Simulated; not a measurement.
# Calculated records

### Gaps and forces of random alloy of the monolayer 2H MoS2-WS2 line, x = 0.64 (75 atoms) up the ladder of functionals

The cell holds 75 atoms: 9 Mo, 50 S and 16 W. Its edges and angles: a = 15.900 Å, b = 15.900 Å, c = 18.500 Å, α = 90.0°, β = 90.0°, γ = 120.0°. It derives from MoS2 (monolayer 2H MoS2-WS2) and WS2, repeated 5×5×1. monolayer 2H MoS2-WS2: 75 atoms, 16 of 25 Mo sites given to W at random, cell and internal coordinates interpolated linearly between the end members (Vegard's rule); not relaxed, displaced by a Gaussian of 0.02 A. Lattice constants are starting values near those of PBE. Vacuum lies along c.

| Property | Result |
| --- | --- |
| method | Kohn-Sham DFT, PBE, PAW (set soft_2), plane waves (and 6 further levels or steps) |
| program | unnamed code |
| settings of one run | cutoff 420 eV, 1×1×1 k-mesh, fixed occupations, threads 8, repeats 1×1×1, PAW set soft 2 |
| cost | 7 runs, 20 min in all on 8 threads of AMD EPYC 7B13 (Zen 3), shared host (the runs of this entry) |
| notes | One k-point samples the zone, so gaps and level spacings can miss the band edges. The geometry was built by rule, was displaced at random and isn’t relaxed at this level: its force components are 0.39 eV/Å r.m.s. The host structure and its lattice constant were typed by rule, without a check against the phase diagram. Spin–orbit coupling is left out, which matters for the levels of the heavy elements. |
| free energy per atom | -3412.3703 eV/atom |
| r.m.s. force component | 0.3893 eV/Å |
| spacing of highest filled and lowest empty level | 1.979 eV |
| potential in mid-vacuum, over the Fermi level | 5.83 eV |
| wall time of the 7 DFT runs | 20 min |

In order of size, the gap is 1.97 eV (LDA), 1.97 eV (PBEsol), 1.98 eV (PBE), 2.10 eV (r2SCAN), 2.59 eV (HSE06) and 3.29 eV (PBE0). Among the changes of functional, dispersion, potentials or spin set against this reference that can be judged, functional LDA moves the forces most, by 301 meV/Å r.m.s. (77 %). Left aside here: hamiltonian.hubbard.double_counting = "fll", hamiltonian.hubbard.sites = [{"species": "Mo", "l": "d", "u_eff": 4.0}], hamiltonian.xc = "r2scan" and scf.mixing.preconditioner = "kerker_dos" (142 meV/Å).

[Hosts, paths, dates, database ids (printed as entryN), source tags and the programs' standing remarks are cut or masked in the printed files.]
